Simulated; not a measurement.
# Puckered SnS monolayer in a perpendicular field, part 2 of 3

Wanted: the out-of-plane response of the puckered SnS monolayer. A positive field points along +c.

Plane-wave DFT, PBE-D3(BJ), built-in PAW (the session's first sound run).

So far. Step 2 (Relaxation): The lattice constant a goes from 4.300 to 4.381 Å.

## 3. Atoms held, field 0

A sawtooth potential applies the field, turning back in the middle of the vacuum. With the dipole correction the typed value is the field outside the slab. The induced dipole is small, so the SCF threshold is tight.

The cell differs from the one that the last finished run ended in (c 29.075 → 20.948 Å).

Contents of input.yaml:

```yaml
crystal:
  lattice:
    - [4.380844794, 0.0, 0.0]
    - [0.0, 4.0551211004, 0.0]
    - [0.0, 0.0, 20.9479277142]
  atoms:
    - { symbol: Sn, position: [0.0491936055, 0.0, 0.4296367699] }
    - { symbol: S, position: [0.4508063945, 0.5, 0.4481897176] }
    - { symbol: S, position: [0.9508063945, 0.0, 0.5518102824] }
    - { symbol: Sn, position: [0.5491936055, 0.5, 0.5703632301] }
kpoints:
  mp_grid: { grid: [10, 12, 1] }
  band_path:
    path:
      - [0, 0, 0]
      - [0.5, 0, 0]
      - [0.5, 0.5, 0]
      - [0, 0, 0]
      - [0, 0.5, 0]
      - [0.5, 0.5, 0]
    npoints: 16
hamiltonian:
  xc: pbe
  dispersion: d3bj
scf:
  occupations: { method: fermi_dirac, width: 0.02585 }
  convergence: { dr2_threshold: 1.0e-10 }
efield:
  axis: 3
  dipole_correction: true
  ramp_position: 0.97
  ramp_width: 0.06
  amplitude: 0
output:
  dos: { projected: true, e_range: [-6, 5] }
  bader: true
  write_potential: true
  write_density: true
  volumetric_format: npy
  elf: true
```

Run with:

```bash
> dft run input.yaml --threads 2 --pin off --max-ram 3072MiB --backend cpu --events-out ev --progress --plain --runs-dir out
```

Numbers of over 12 decimals in the logs are rounded to 6 here.

Output:

```text
[...]
Crystal: 4 atoms, lattice volume = 372.137 Å³
Basis set: ecut = 420 eV, 7249 PW (Γ)
Bands: 24, of which v1, the nominal top of the filled ones, is band 20 counted from 1 (19 counted from 0)
Symmetry: 2 space group operations
k-points: 42 of 120 (time reversal used)
[...]
SCF iter   1: F=—  HF=-13855.089310 eV  |F-HF|=—  |Δ(HF+E_count)|=         —  Δρ=1.19e-3  dr2=1.40e-2  ethr=1.77e-3  p=-0.000 e·Å  D=-1.03e-15 V/Å  ΔV_dip=0.00 eV  dr2_dipole=1.62e-9  V_vac-E_F(+/−)=3.94/3.94 eV  ⟨swp⟩=8.0  Hψ=5447  notcnv=0
efield: sawtooth ramp at fractional position 0.9700 (set: `efield.ramp_position`, or a place that a band, a saddle search or an elastic batch's reference lends), width 0.0600; the density the first Hamiltonian is built on has a dipole p = -0.000 e·Å; the dipole correction subtracts the counter field D = -1.03e-15 V/Å, which shifts the + side's vacuum level by +0.00 eV against the − side's; the planar-averaged density in the ramp window peaks in size at 2.4e-6 e/Å³
[...]
SCF iter   2: F=—  HF=-13855.087968 eV  |F-HF|=—  |Δ(HF+E_count)|=   1.34e-3  Δρ=6.10e-4  dr2=3.22e-3  ethr=3.51e-5  p=-0.000 e·Å  D=-1.35e-5 V/Å  ΔV_dip=0.00 eV  dr2_dipole=1.02e-8  V_vac-E_F(+/−)=3.98/3.98 eV  ⟨swp⟩=3.0  Hψ=2506  notcnv=0
[...]
SCF iter  10: F=-13855.087757 eV  HF=-13855.087757 eV  |F-HF|=1.46e-11  |Δ(HF+E_count)|=  4.67e-10  Δρ=6.38e-8  dr2=2.31e-11  ethr=1.00e-12  p=-0.000 e·Å  D=-9.83e-8 V/Å  ΔV_dip=0.00 eV  dr2_dipole=1.63e-12  V_vac-E_F(+/−)=3.91/3.91 eV  ⟨swp⟩=3.2  Hψ=2501  notcnv=0
SCF 1 converged in 10 iterations: F = -13855.087757 eV  dr2 = 2.31e-11
[...]
NSCF: frozen V_eff on 81 k-points
efield: sawtooth ramp at fractional position 0.9700 (kept from the solve that this one continues, or follows in the run), width 0.0600; the density the first Hamiltonian is built on has a dipole p = -0.000 e·Å; the dipole correction subtracts the counter field D = -9.83e-8 V/Å, which shifts the + side's vacuum level by +0.00 eV against the − side's; the planar-averaged density in the ramp window peaks in size at 2.3e-8 e/Å³
WARN: The output density's exchange-correlation potential varies sharply where the density is thin. Do not read a vacuum level from v_tot or v_xc, or from such a field of the output density. On a cell that repeats whose density bears no net charge and no dipole along the vacuum's axis use v_es (v_loc + v_h of the components); under efield.dipole_correction with no amplitude use v_es + v_field, which holds any externa [...]
SCF converged after 10 iterations
Free energy (F): -13855.087757 eV
[...]
Internal energy: -13855.087757 eV  (E = F + TS)
E sigma→0 (E₀):  -13855.087757 eV
Fermi energy:    -0.631362 eV
Dipole field:    D = 0.000001 V/Å  (p = 0.000002 e·Å, saw-weighted, corrected)
Work function:   Φ+ = 3.9050 eV   Φ− = 3.9051 eV
Levels:          The Fermi level and band energies are counted from a zero that moves with the ramp; work functions are not
[...]
--- Band table (eV; the first three rows and the last of 42) ---
  k-point 0: bands = [... 16 lower, -4.2785, -2.9932, -2.9052, -1.4592, 0.3330, 1.8740, 2.2755, 2.5449]
  k-point 1: bands = [... 16 lower, -4.2228, -2.9883, -2.7896, -1.5020, 0.3940, 2.0319, 2.2785, 2.3573]
  k-point 2: bands = [... 16 lower, -4.0704, -2.9562, -2.5286, -1.6308, 0.5732, 1.6728, 2.2817, 2.3283]
  k-point 41: bands = [... 16 lower, -4.4993, -4.4993, -2.7111, -2.7111, 2.0997, 2.0997, 2.8933, 2.8933]
--- Bader charges: 4 sites ---
  site symbol  charge [e]  shift [e]
     0     Sn      0.9710     0.0008
     1      S     -0.9710     0.0008
     2      S     -0.9710     0.0008
     3     Sn      0.9710     0.0008
  estimated error of the sums over rays = 3.6e-4 e
```

The job ended after 2.3 min (2 threads of AMD EPYC 7R43, shared host; peak memory 0.8 GiB; 4.4 min of CPU time).

Numbers from this step:

```yaml
gap_on_the_k_mesh: 1.656 eV
dipole_along_the_normal: 2.39e-6 e·Å
gap_along_the_path: 1.651 eV
smallest_direct_gap_along_the_path: 1.792 eV
ionisation_energy_upper_face: 4.733 eV
electron_affinity_upper_face: 3.082 eV
gap_the_smaller_of_path_and_mesh: 1.651 eV
```

Running mean over a fixed 2.8 Å (it still follows the layers) of the planar mean; the ramp of the sawtooth is left out. Table of electron's electrostatic potential energy less the Fermi level by z:

z (Å), electron's electrostatic potential energy less the Fermi level (eV) and a bar from the least value:
```
     2.91       3.91 ##############################
     3.35       3.90 ##############################
     3.78       3.90 ##############################
     4.07       3.90 ##############################
     4.51       3.90 ##############################
     4.95       3.90 ##############################
     5.38       3.89 ##############################
     5.82       3.87 ##############################
     6.11       3.82 ##############################
     6.55       3.64 #############################
     6.98       3.06 ###########################
     7.42       2.07 #######################
     7.86       0.73 #################
     8.29      -0.91 ##########
     8.58      -1.78 #######
     9.02      -2.29 #####
     9.46      -2.45 ####
     9.89      -2.87 ##
    10.33      -3.43 
    10.62      -3.43 
    11.06      -2.87 ##
    11.49      -2.45 ####
    11.93      -2.29 #####
    12.37      -1.78 #######
    12.66      -0.91 ##########
    13.09       0.73 #################
    13.53       2.07 #######################
    13.97       3.06 ###########################
    14.40       3.64 #############################
    14.84       3.82 ##############################
    15.13       3.87 ##############################
    15.57       3.89 ##############################
    16.00       3.90 ##############################
    16.44       3.90 ##############################
    16.87       3.90 ##############################
    17.17       3.90 ##############################
    17.60       3.90 ##############################
    18.04       3.91 ##############################
```

The density of states has structure finer than the step of the table below, so its rows give means over 0.25 eV, whole bins alone (the curve runs from -6 to 2.16 eV). Peaks (eV: height): -3.740: 6.25, -2.690: 4.07, -2.530: 7.92, -1.450: 6.00, -1.180: 6.67, 1.550: 4.29, 1.800: 3.04.

The density of states by energy, zero at the Fermi level of the run, which the smearing sets inside the gap; means over each step:

```tsv
energy (eV)	density of states (states/eV a cell)
-5.75	0.407
-5.50	0.329
-5.25	0.269
-5.00	0.384
-4.75	1.67
-4.50	1.46
-4.25	2.46
-4.00	2.90
-3.75	4.80
-3.50	3.52
-3.25	2.66
-3.00	2.94
-2.75	3.59
-2.50	4.89
-2.25	2.09
-2.00	2.39
-1.75	2.28
-1.50	4.27
-1.25	3.77
-1.00	1.84
-0.75	0.0818
-0.50	0
-0.25	0
0.00	0
0.25	0
0.50	0
0.75	0.0125
1.00	0.933
1.25	2.84
1.50	3.68
1.75	2.49
2.00	2.06
```

Projected DOS per atom over height of the atomic layer and energy from the Fermi level. Layers: SnS SnS from below.

Values in states/eV, 22 rows by 2 columns, each cell a mean:
```
0.51 0.51
0.70 0.70
0.69 0.69
0.09 0.09
0.00 0.00
0.00 0.00
0.00 0.00
0.00 0.00
0.43 0.43
1.02 1.02
0.64 0.64
0.55 0.55
1.05 1.05
0.82 0.82
0.67 0.67
1.01 1.01
0.84 0.84
0.51 0.51
0.39 0.39
0.08 0.08
0.08 0.08
0.11 0.11
```
Columns: height of the atomic layer (Å) from 9.19 to 11.8; rows upwards: energy from the Fermi level (eV) from -5.96 to 2.14.

The electronic bands at the labelled points (eV, zero at the Fermi level of the run, which the smearing sets inside the gap):

```tsv
point	band 17	band 18	band 19	band 20	band 21	band 22	band 23	band 24
Γ	-3.65	-2.36	-2.27	-0.83	0.96	2.51	2.91	3.18
halfway	-3.09	-2.30	-1.33	-1.27	1.54	1.55	2.53	2.81
X	-2.61	-2.61	-1.18	-1.18	1.27	1.27	2.56	2.56
halfway	-2.92	-2.92	-1.79	-1.79	2.03	2.03	3.17	3.17
S	-3.87	-3.87	-2.08	-2.08	2.73	2.73	3.52	3.52
halfway	-3.13	-2.30	-1.87	-1.16	1.43	2.28	2.28	3.29
Γ	-3.65	-2.36	-2.27	-0.83	0.96	2.51	2.91	3.18
halfway	-3.21	-2.29	-1.58	-1.20	1.49	1.58	2.61	2.87
Y	-2.54	-2.54	-1.44	-1.44	1.11	1.11	2.23	2.23
halfway	-3.06	-3.06	-1.89	-1.89	1.83	1.83	3.07	3.07
S	-3.87	-3.87	-2.08	-2.08	2.73	2.73	3.52	3.52
```

Electrostatic potential energy in the ca plane at fractional y = 0.000, with atoms of Sn and S within 0.2 Å of it. With pseudopotentials it is smooth inside the atoms' cores, unlike the true potential.

Ten even steps from '0' (-21 eV) to '9' (3 eV), each cell a mean:
```
99999999999999999984267227300004899999999999
99999999999999999987311268600006999999999999
99999999999999999998766789852258999999999999
99999999999999999999988899988789999999999999
99999999999999999999999999999999999999999999
99999999999999999999999999999999999999999999
99999999999999999999988999999999999999999999
99999999999999999998777789999999999999999999
99999999999999999987422368999999999999999999
99999999999999999984144137876689999999999999
99999999999999999972599516730038999999999999
99999999999999999972699616400005999999999999
```
Columns run along c (16.0 Å, from fractional 0.06 to 0.82 of the cell; values clipped at the 3rd and 97th percentile), rows up along a (4.4 Å). Atoms in or near the plane, at fractional coordinates: Sn at (0.43, 0.05), S at (0.55, 0.95).

ELF in the ca plane at fractional y = 0.000, with atoms of Sn and S within 0.2 Å of it. It is the smooth field of the valence electrons, not physical close to the nuclei.

Values, 7 rows by 16 columns, each cell a mean:
```
0.00 0.00 0.00 0.00 0.07 0.58 0.82 0.38 0.25 0.67 0.36 0.76 0.21 0.01 0.00 0.00
0.00 0.00 0.00 0.00 0.01 0.20 0.58 0.51 0.25 0.49 0.78 0.56 0.07 0.00 0.00 0.00
0.00 0.00 0.00 0.00 0.00 0.01 0.06 0.10 0.06 0.14 0.41 0.17 0.02 0.00 0.00 0.00
0.00 0.00 0.00 0.00 0.00 0.00 0.02 0.05 0.06 0.03 0.06 0.04 0.01 0.00 0.00 0.00
0.00 0.00 0.00 0.00 0.00 0.05 0.23 0.25 0.16 0.09 0.21 0.10 0.01 0.00 0.00 0.00
0.00 0.00 0.00 0.00 0.04 0.35 0.65 0.32 0.22 0.39 0.78 0.58 0.08 0.00 0.00 0.00
0.00 0.00 0.00 0.00 0.10 0.62 0.77 0.19 0.11 0.63 0.63 0.82 0.24 0.01 0.00 0.00
```
Columns run along c (16.0 Å, from fractional 0.06 to 0.82 of the cell), rows up along a (4.4 Å). Atoms in or near the plane, at fractional coordinates: Sn at (0.43, 0.05), S at (0.55, 0.95).

Valence density in the ca plane at fractional y = 0.000, with atoms of Sn and S within 0.2 Å of it. It is the smooth field of the valence electrons, not physical close to the nuclei.

Values in units of 1e0 e/Å³, 7 rows by 16 columns, each cell a mean:
```
0.0 0.0 0.0 0.0 0.0 0.0 0.1 1.7 1.8 0.6 0.8 0.5 0.0 0.0 0.0 0.0
0.0 0.0 0.0 0.0 0.0 0.0 0.0 0.2 0.2 0.2 0.7 0.3 0.0 0.0 0.0 0.0
0.0 0.0 0.0 0.0 0.0 0.0 0.0 0.0 0.0 0.1 0.2 0.1 0.0 0.0 0.0 0.0
0.0 0.0 0.0 0.0 0.0 0.0 0.0 0.0 0.1 0.0 0.0 0.0 0.0 0.0 0.0 0.0
0.0 0.0 0.0 0.0 0.0 0.0 0.0 0.2 0.2 0.1 0.1 0.0 0.0 0.0 0.0 0.0
0.0 0.0 0.0 0.0 0.0 0.0 0.1 1.7 1.8 0.2 0.4 0.2 0.0 0.0 0.0 0.0
0.0 0.0 0.0 0.0 0.0 0.0 0.1 5.7 6.3 0.6 1.0 0.5 0.0 0.0 0.0 0.0
```
Columns run along c (16.0 Å, from fractional 0.06 to 0.82 of the cell), rows up along a (4.4 Å). Atoms in or near the plane, at fractional coordinates: Sn at (0.43, 0.05), S at (0.55, 0.95).

The gap is 1.65 eV, with the valence edge 4.73 eV and the conduction edge 3.08 eV under the upper vacuum level.

## 4. Single point, field 0.1 V/Å

input.yaml, as its differences from that of step 3:

```diff
@@ -32,6 +32,4 @@
   ramp_width: 0.06
-  amplitude: 0
+  amplitude: 0.1
 output:
-  dos: { projected: true, e_range: [-6, 5] }
-  bader: true
   write_potential: true
@@ -39,2 +37 @@
   volumetric_format: npy
-  elf: true
```

Output:

```text
[...]
Crystal: 4 atoms, lattice volume = 372.137 Å³
Basis set: ecut = 420 eV, 7249 PW (Γ)
Bands: 24, of which v1, the nominal top of the filled ones, is band 20 counted from 1 (19 counted from 0)
Symmetry: 2 space group operations
k-points: 42 of 120 (time reversal used)
[...]
--- Band table (eV; the first three rows and the last of 42) ---
  k-point 0: bands = [... 16 lower, -4.2792, -2.9938, -2.9058, -1.4599, 0.3301, 1.8727, 2.2590, 2.5200]
  k-point 1: bands = [... 16 lower, -4.2235, -2.9890, -2.7903, -1.5027, 0.3911, 2.0301, 2.2754, 2.3382]
  k-point 2: bands = [... 16 lower, -4.0711, -2.9568, -2.5292, -1.6314, 0.5704, 1.6721, 2.2736, 2.3305]
  k-point 41: bands = [... 16 lower, -4.5006, -4.4993, -2.7163, -2.7072, 2.0838, 2.1132, 2.8848, 2.8999]
[key lines of the parts left out:]
SCF converged after 12 iterations
Free energy (F): -13855.090417 eV
Fermi energy:    -0.632122 eV
Dipole field:    D = 0.025864 V/Å  (p = 0.053192 e·Å, saw-weighted, corrected)
```

The job ended after 48 s (2 threads; peak memory 0.77 GiB; 80 s of CPU time).

The dipole is 0.0532 e·Å, and the gap 1.651 eV.

## 5. Atoms held, field -0.1 V/Å

input.yaml, as its differences from that of step 4:

```diff
@@ -32,3 +32,3 @@
   ramp_width: 0.06
-  amplitude: 0.1
+  amplitude: -0.1
 output:
```

Output:

```text
[...]
Crystal: 4 atoms, lattice volume = 372.137 Å³
Basis set: ecut = 420 eV, 7249 PW (Γ)
Bands: 24, of which v1, the nominal top of the filled ones, is band 20 counted from 1 (19 counted from 0)
Symmetry: 2 space group operations
k-points: 42 of 120 (time reversal used)
[...]
--- Band table (eV; the first three rows and the last of 42) ---
  k-point 0: bands = [... 16 lower, -4.2792, -2.9938, -2.9058, -1.4599, 0.3301, 1.8727, 2.2590, 2.5200]
  k-point 1: bands = [... 16 lower, -4.2235, -2.9890, -2.7903, -1.5027, 0.3911, 2.0301, 2.2754, 2.3382]
  k-point 2: bands = [... 16 lower, -4.0711, -2.9568, -2.5293, -1.6314, 0.5704, 1.6720, 2.2736, 2.3305]
  k-point 41: bands = [... 16 lower, -4.5006, -4.4993, -2.7163, -2.7072, 2.0838, 2.1132, 2.8848, 2.8999]
[key lines of the parts left out:]
SCF converged after 11 iterations
Free energy (F): -13855.090416 eV
Fermi energy:    -0.632124 eV
Dipole field:    D = -0.025864 V/Å  (p = -0.053190 e·Å, saw-weighted, corrected)
```

It took 55 s on 2 threads; peak memory 0.74 GiB; 97 s of CPU time.

The dipole is -0.0532 e·Å, and the gap 1.651 eV.

## 6. Single point, field 0.5 V/Å

input.yaml, as its differences from that of step 5:

```diff
@@ -32,3 +32,3 @@
   ramp_width: 0.06
-  amplitude: -0.1
+  amplitude: 0.5
 output:
```

Output:

```text
[...]
Crystal: 4 atoms, lattice volume = 372.137 Å³
Basis set: ecut = 420 eV, 7249 PW (Γ)
Bands: 24, of which v1, the nominal top of the filled ones, is band 20 counted from 1 (19 counted from 0)
Symmetry: 2 space group operations
k-points: 42 of 120 (time reversal used)
[...]
--- Band table (eV; the first three rows and the last of 42) ---
  k-point 0: bands = [... 16 lower, -4.2970, -3.0096, -2.9217, -1.4768, 0.2491, 1.3775, 1.8538, 2.3234]
  k-point 1: bands = [... 16 lower, -4.2412, -3.0048, -2.8064, -1.5194, 0.3109, 1.4390, 2.0069, 2.2773]
  k-point 2: bands = [... 16 lower, -4.0887, -2.9727, -2.5463, -1.6472, 0.4920, 1.6105, 1.6689, 2.2718]
  k-point 41: bands = [... 16 lower, -4.5189, -4.5122, -2.7504, -2.7047, 1.9973, 2.1417, 2.8336, 2.9034]
[key lines of the parts left out:]
SCF converged after 13 iterations
Free energy (F): -13855.154316 eV
Fermi energy:    -0.651105 eV
Dipole field:    D = 0.129617 V/Å  (p = 0.266564 e·Å, saw-weighted, corrected)
```

It took 1.8 min on 2 threads; peak memory 0.77 GiB; 3.6 min of CPU time.

The dipole is 0.267 e·Å, and the gap 1.647 eV.

## 7. Single point, field -0.3 V/Å

input.yaml, as its differences from that of step 6:

```diff
@@ -32,4 +32,6 @@
   ramp_width: 0.06
-  amplitude: 0.5
+  amplitude: -0.3
 output:
+  dos: { projected: true, e_range: [-6, 5] }
+  bader: true
   write_potential: true
@@ -37 +39,2 @@
   volumetric_format: npy
+  elf: true
```

Output:

```text
[...]
Crystal: 4 atoms, lattice volume = 372.137 Å³
Basis set: ecut = 420 eV, 7249 PW (Γ)
Bands: 24, of which v1, the nominal top of the filled ones, is band 20 counted from 1 (19 counted from 0)
Symmetry: 2 space group operations
k-points: 42 of 120 (time reversal used)
[...]
k-point 2: bands = [... 16 lower, -4.0768, -2.9620, -2.5349, -1.6366, 0.5468, 1.6657, 2.1422, 2.3384]
  k-point 41: bands = [... 16 lower, -4.5070, -4.5030, -2.7306, -2.7032, 2.0452, 2.1328, 2.8625, 2.9067]
--- Bader charges: 4 sites ---
  site symbol  charge [e]  shift [e]
     0     Sn      0.9887     0.0008
     1      S     -0.9633     0.0008
     2      S     -0.9783     0.0008
     3     Sn      0.9529     0.0008
  estimated error of the sums over rays = 3.5e-4 e
[key lines of the parts left out:]
SCF converged after 13 iterations
Free energy (F): -13855.111701 eV
Fermi energy:    -0.638276 eV
Dipole field:    D = -0.077647 V/Å  (p = -0.159685 e·Å, saw-weighted, corrected)
```

It took 2.4 min on 2 threads; peak memory 0.79 GiB; 4.8 min of CPU time.

The dipole is -0.160 e·Å, and the gap 1.650 eV.

## 8. Response, atoms held

This step: plane-wave DFT, PBE-D3(BJ), built-in PAW; response to a field along the normal, atoms held.

The dipoles give the slope, and the difference of two potentials shows where the field is screened.

Numbers from this step:

```yaml
equivalent_conductor_thickness_p_eps_0ae: 5.418 Å
distance_between_the_outer_atoms: 2.948 Å
```

The dipole of the cell by applied field:

```tsv
applied field (V/Å)	dipole of the cell (e·Å)
-0.300	-0.160
-0.100	-0.0532
0.000	2.4e-6
0.100	0.0532
0.500	0.267
```

Local field over the applied field, running mean. From the potentials at -0.1 and 0.1 V/Å; running mean over 2.5 Å. Table of local field over applied field by z:

```tsv
z (Å)	local field over applied field
4.07	0.999
4.51	0.997
4.95	0.993
5.38	0.984
5.82	0.962
6.26	0.918
6.69	0.835
7.13	0.707
7.56	0.549
8.00	0.389
8.44	0.255
8.87	0.151
9.31	0.0805
9.75	0.0579
10.18	0.0690
10.76	0.0690
11.20	0.0579
11.64	0.0805
12.07	0.151
12.51	0.255
12.95	0.389
13.38	0.549
13.82	0.707
14.26	0.835
14.69	0.918
15.13	0.962
15.57	0.984
16.00	0.993
16.44	0.997
16.87	0.999
```

Electrons, planar mean, per unit field. Induced electron density against z:

```tsv
z (Å)	induced electron density (e/Å³ per V/Å)
4.07	4.7e-6
4.36	8.8e-6
4.80	2.3e-5
5.09	4.2e-5
5.53	1.0e-4
5.82	1.8e-4
6.11	3.2e-4
6.55	7.0e-4
6.84	0.00115
7.13	0.00181
7.56	0.00303
7.86	0.00357
8.29	0.00274
8.58	0.00155
8.87	4.7e-4
9.31	-0.00126
9.60	-6.1e-4
9.89	7.1e-4
10.33	4.2e-4
10.62	-4.2e-4
11.06	-7.1e-4
11.35	6.1e-4
11.64	0.00126
12.07	-4.7e-4
12.37	-0.00155
12.66	-0.00274
13.09	-0.00357
13.38	-0.00303
13.82	-0.00181
14.11	-0.00115
14.40	-7.0e-4
14.84	-3.2e-4
15.13	-1.8e-4
15.42	-1.0e-4
15.86	-4.2e-5
16.15	-2.3e-5
16.58	-8.8e-6
16.87	-4.7e-6
```

The smaller of the gaps on the path and on the k-mesh, counted as 0 under 0.03 eV. The gap by applied field:

```tsv
applied field (V/Å)	gap (eV)
-0.300	1.65
-0.100	1.65
0.000	1.65
0.100	1.65
0.500	1.65
```

By hand: between -0.1 and 0.1 V/Å the dipole changes by 0.1064 e·Å, a slope of 0.5319 e·Å²/V. A perfect conductor of thickness t has p = ε₀AEt, so t = 180.95 × 0.5319 / 17.765 = 5.42 Å (e/ε₀ = 180.95 V·Å, A in Å²).

The induced dipole is that of a conductor 5.42 Å thick.

[end of part 2 of 3]

[Logs are printed without paths, hosts, clocks, repeated set-up lines and the standing remarks that a program may print on its own settings, such as how far it seeks lower states.]

[Hosts, paths, dates, database ids (printed as entryN), source tags and the programs' standing remarks are cut or masked in the printed files.]

[Maps of the electrostatic potential energy from the program leave out the sawtooth potential of an applied field or a dipole correction, so their vacuum need not be flat; planar profiles and work functions include it.]
